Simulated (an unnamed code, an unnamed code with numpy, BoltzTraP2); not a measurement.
# Strain and the band edges of CaTlH3 (invented, perovskite type), part 2 of 2

What does a small strain do to the gap and valleys of CaTlH3 (invented, perovskite type)? The cell was relaxed beforehand at this level; its volume lies 27.7 % under that of the starting entry.

unnamed code; DFT PBEsol, scalar-relativistic, plane waves, PAW.

So far. Step 7 (Strained cell: along z, -0.5 %): The run ends at a pressure of 0.15 GPa.

## 8. Strained cell: shear along [111], +0.5 %

A shear along [111] gives the trigonal potential and C44.

The cell differs from the one that the last finished run ended in (c 4.287 → 4.309 Å, α 90.0 → 89.4°, β 90.0 → 89.4°, γ 90.0 → 89.4°).

input.yaml

```yaml
crystal:
  lattice:
    - [4.3090358713, 0.0215451794, 0.0215451794]
    - [0.0215451794, 4.3090358713, 0.0215451794]
    - [0.0215451794, 0.0215451794, 4.3090358713]
  atoms:
    - { symbol: Tl, position: [0.0, 0.0, 0.0] }
    - { symbol: Ca, position: [0.5, 0.5, 0.5] }
    - { symbol: H, position: [0.5, 0.5, 0.0] }
    - { symbol: H, position: [0.5, 0.0, 0.5] }
    - { symbol: H, position: [0.0, 0.5, 0.5] }
kpoints:
  mp_grid: { grid: [6, 6, 6] }
hamiltonian:
  xc: pbesol
scf:
  occupations: { method: gaussian, width: 0.01 }
  n_extra_bands: 9
output:
  forces: true
  stress: true
  eigenvalues: true
  eigenstates:
    kpoints: [[0.5, 0.5, 0.5], [0.0, 0.0, 0.5], [0.0, 0.5, 0.0], [0.5, 0.0, 0.0]]
  write_potential: true
  volumetric_format: npy
```

Launch:

```console
> dft run input.yaml --threads 4 --pin off --max-ram 9216MiB --backend cpu --events-out ev --progress --plain --runs-dir out
```

Numbers of over 12 decimals in the logs are rounded to 6 here.

Log:

```text
[...]
Crystal: 5 atoms, lattice volume = 80.003 Å³
Basis set: ecut = 420 eV, 1563 PW (Γ), exchange–correlation on 60×60×60 points (8 copies of the dense FFT grid, shifted against one another)
Bands: 22, of which v1, the nominal top of the filled ones, is band 13 counted from 1 (12 counted from 0)
Symmetry: 12 space group operations
[...]
k-points: 32 of 216
[...]
k-point 0: bands = [... 9 lower, -2.2050, 3.2713, 3.2713, 4.5680, 7.9398, 7.9398, 7.9980, 10.4987, ... 5 higher]
  k-point 1: bands = [... 9 lower, -1.9864, 2.9438, 3.2904, 4.2814, 7.9091, 7.9589, 8.6207, 10.5160, ... 5 higher]
  k-point 2: bands = [... 9 lower, -1.3840, 1.6955, 3.3297, 4.6548, 7.8319, 7.8993, 9.4553, 10.5322, ... 5 higher]
  k-point 31: bands = [... 9 lower, 0.7507, 3.7669, 3.8425, 3.8425, 5.1610, 5.1977, 5.1977, 10.2118, ... 5 higher]
[key lines of the parts left out:]
SCF converged after 6 iterations
Free energy (F): -13136.728386 eV
Fermi energy:    5.081584 eV
P = ⅓ Tr σ = 0.0016 GPa (0.016 kbar)
```

Elapsed: 1.4 s, on 4 threads of Intel Xeon Platinum 8375C at 2.90GHz (Ice Lake), shared host; peak memory 0.44 GiB; 4 s of CPU time.

From the run's Fermi level; bands 1 to 13 are filled. Levels at the listed points:

```tsv
k1	k2	k3	band 11 (eV)	band 12 (eV)	band 13 (eV)	band 14 (eV)	band 15 (eV)	band 16 (eV)
0.5	0.5	0.5	-1.315	-1.239	-1.239	0.0794	0.1161	0.1161
0	0	0.5	-4.228	-1.732	-0.0801	2.706	2.78	4.614
0	0.5	0	-4.228	-1.732	-0.0801	2.706	2.78	4.614
0.5	0	0	-4.228	-1.732	-0.0801	2.706	2.78	4.614
```

The run ends at a pressure of 0.00 GPa.

## 9. Strained cell: shear along [111], -0.5 %

The same strain reversed: the difference of the two runs gives the linear term.

The cell differs from the one that the last finished run ended in (α 89.4 → 90.6°, β 89.4 → 90.6°, γ 89.4 → 90.6°).

Edit input.yaml of step 8 so:

```diff
@@ -2,5 +2,5 @@
   lattice:
-    - [4.3090358713, 0.0215451794, 0.0215451794]
-    - [0.0215451794, 4.3090358713, 0.0215451794]
-    - [0.0215451794, 0.0215451794, 4.3090358713]
+    - [4.3090358713, -0.0215451794, -0.0215451794]
+    - [-0.0215451794, 4.3090358713, -0.0215451794]
+    - [-0.0215451794, -0.0215451794, 4.3090358713]
   atoms:
```

Log:

```text
[...]
Crystal: 5 atoms, lattice volume = 80.003 Å³
Basis set: ecut = 420 eV, 1563 PW (Γ), exchange–correlation on 60×60×60 points (8 copies of the dense FFT grid, shifted against one another)
Bands: 22, of which v1, the nominal top of the filled ones, is band 13 counted from 1 (12 counted from 0)
Symmetry: 12 space group operations
[...]
k-points: 32 of 216
[...]
k-point 0: bands = [... 9 lower, -2.2050, 3.2713, 3.2713, 4.5680, 7.9202, 7.9787, 7.9787, 10.4928, ... 5 higher]
  k-point 1: bands = [... 9 lower, -1.9864, 2.9438, 3.2904, 4.2813, 7.9079, 7.9602, 8.6207, 10.5161, ... 5 higher]
  k-point 2: bands = [... 9 lower, -1.3840, 1.6955, 3.3297, 4.6548, 7.8297, 7.9015, 9.4554, 10.5321, ... 5 higher]
  k-point 31: bands = [... 9 lower, 0.7508, 3.7902, 3.7902, 3.8716, 5.1738, 5.1738, 5.2087, 10.2119, ... 5 higher]
[key lines of the parts left out:]
SCF converged after 6 iterations
Free energy (F): -13136.728348 eV
Fermi energy:    5.087756 eV
P = ⅓ Tr σ = 0.0017 GPa (0.017 kbar)
```

Elapsed: 1.6 s, on 4 threads; peak memory 0.44 GiB; 4.8 s of CPU time.

From the run's Fermi level; bands 1 to 13 are filled. Levels at the listed points:

```tsv
k1	k2	k3	band 11 (eV)	band 12 (eV)	band 13 (eV)	band 14 (eV)	band 15 (eV)	band 16 (eV)
0.5	0.5	0.5	-1.298	-1.298	-1.216	0.086	0.086	0.1209
0	0	0.5	-4.234	-1.738	-0.0863	2.697	2.776	4.608
0	0.5	0	-4.234	-1.738	-0.0863	2.697	2.776	4.608
0.5	0	0	-4.234	-1.738	-0.0863	2.697	2.776	4.608
```

The run ends at a pressure of 0.00 GPa.

## 10. Deformation potentials

Levels of different cells share no zero. Differences between bands need none; single edges are taken against the potential at the nuclei and a deep semicore band.

This step: DFT PBEsol, scalar-relativistic, plane waves, PAW (unnamed code with numpy post-processing).

Numbers from this step:

| Item | Value |
| --- | --- |
| bulk modulus | 29.5 GPa |
| conduction volume potential | 4.748 eV, from the deepest semicore band |
| valence volume potential | 0.178 eV, from the deepest semicore band |
| C11 | 67.2 GPa |
| C12 | 10.6 GPa |
| C44 | 13.7 GPa |
| effective acoustic potentials | 4.75 eV, electrons, as the scattering model takes them: the volume part, with a shear part where a uniaxial potential or b and d were obtained; below cubic symmetry the r.m.s. over the strain directions that were run, each counted once |
| volume deformation potential of the gap | 4.571 eV, dE_gap/dlnV |
| pressure coefficient of the gap | -154.9 meV/GPa |

Central differences at +-0.005; hydro per unit volume strain; trig: xy = yz = xz; mean over a degenerate set; potential at the nuclei: smooth potential under a Gaussian of 0.2 Å, mean over atoms; neither reference gives absolute potentials. Deformation, by row:

```tsv
strain	band	point	kx (Å⁻¹)	ky (Å⁻¹)	kz (Å⁻¹)	dE/d(strain), from the electrostatic potential at the nuclei (eV)	the same from the deepest semicore band (eV)	lowest branch less the mean (eV)	highest branch less the mean (eV)
hydro	conduction	R	-0.729	-0.729	-0.729	2.222	4.748	0	0
hydro	valence	X	0	0	-0.729	-2.349	0.178	-	-
zz	conduction	R	-0.729	-0.729	-0.729	2.222	4.746	-0.898	1.796
zz	valence	X	0	0	-0.729	-0.631	1.894	-	-
zz	valence	X	0	-0.729	0	-3.196	-0.672	-	-
trig	conduction	R	-0.729	-0.729	-0.729	0.001	0.002	-4.769	2.385
trig	valence	X	0	0	-0.729	0.003	0.005	-	-
```

One per cent more volume, by uniform scaling, moves the gap of 0.18 eV by +46 meV.

## 11. Outcome

```yaml
bulk_modulus: 29.5 GPa
conduction_volume_potential: 4.748 eV, from the deepest semicore band
valence_volume_potential: 0.178 eV, from the deepest semicore band
c11: 67.2 GPa
c12: 10.6 GPa
c44: 13.7 GPa
effective_acoustic_potentials: 4.75 eV, electrons, as the scattering model takes them: the volume part, with a shear part where a uniaxial potential or b and d were obtained; below cubic symmetry the r.m.s. over the strain directions that were run, each counted once
volume_deformation_potential_of_the_gap: 4.571 eV, dE_gap/dlnV
pressure_coefficient_of_the_gap: -154.9 meV/GPa
```

The gap changes by 4.57 eV per unit of uniform volume strain, and by -155 meV per GPa of hydrostatic pressure. Uniform shrinking of the cell narrows the gap. Differences between bands need no reference. Shifts of a single edge depend on the reference, and neither one used here is absolute. Spin–orbit coupling is left out, which can shift and split bands of the heavier elements. The structure was built on a prototype and is not known to exist; its stability against other structures was not tested. A zone-centre mode is imaginary: this structure is unstable and would distort.

[Launcher and loader lines and one remark on files are left out of these logs.]

[Logs are printed without paths, hosts, clocks, repeated set-up lines and the standing remarks that a program may print on its own settings, such as how far it seeks lower states.]

[Hosts, paths, dates, database ids (printed as entryN), source tags and the programs' standing remarks are cut or masked in the printed files.]
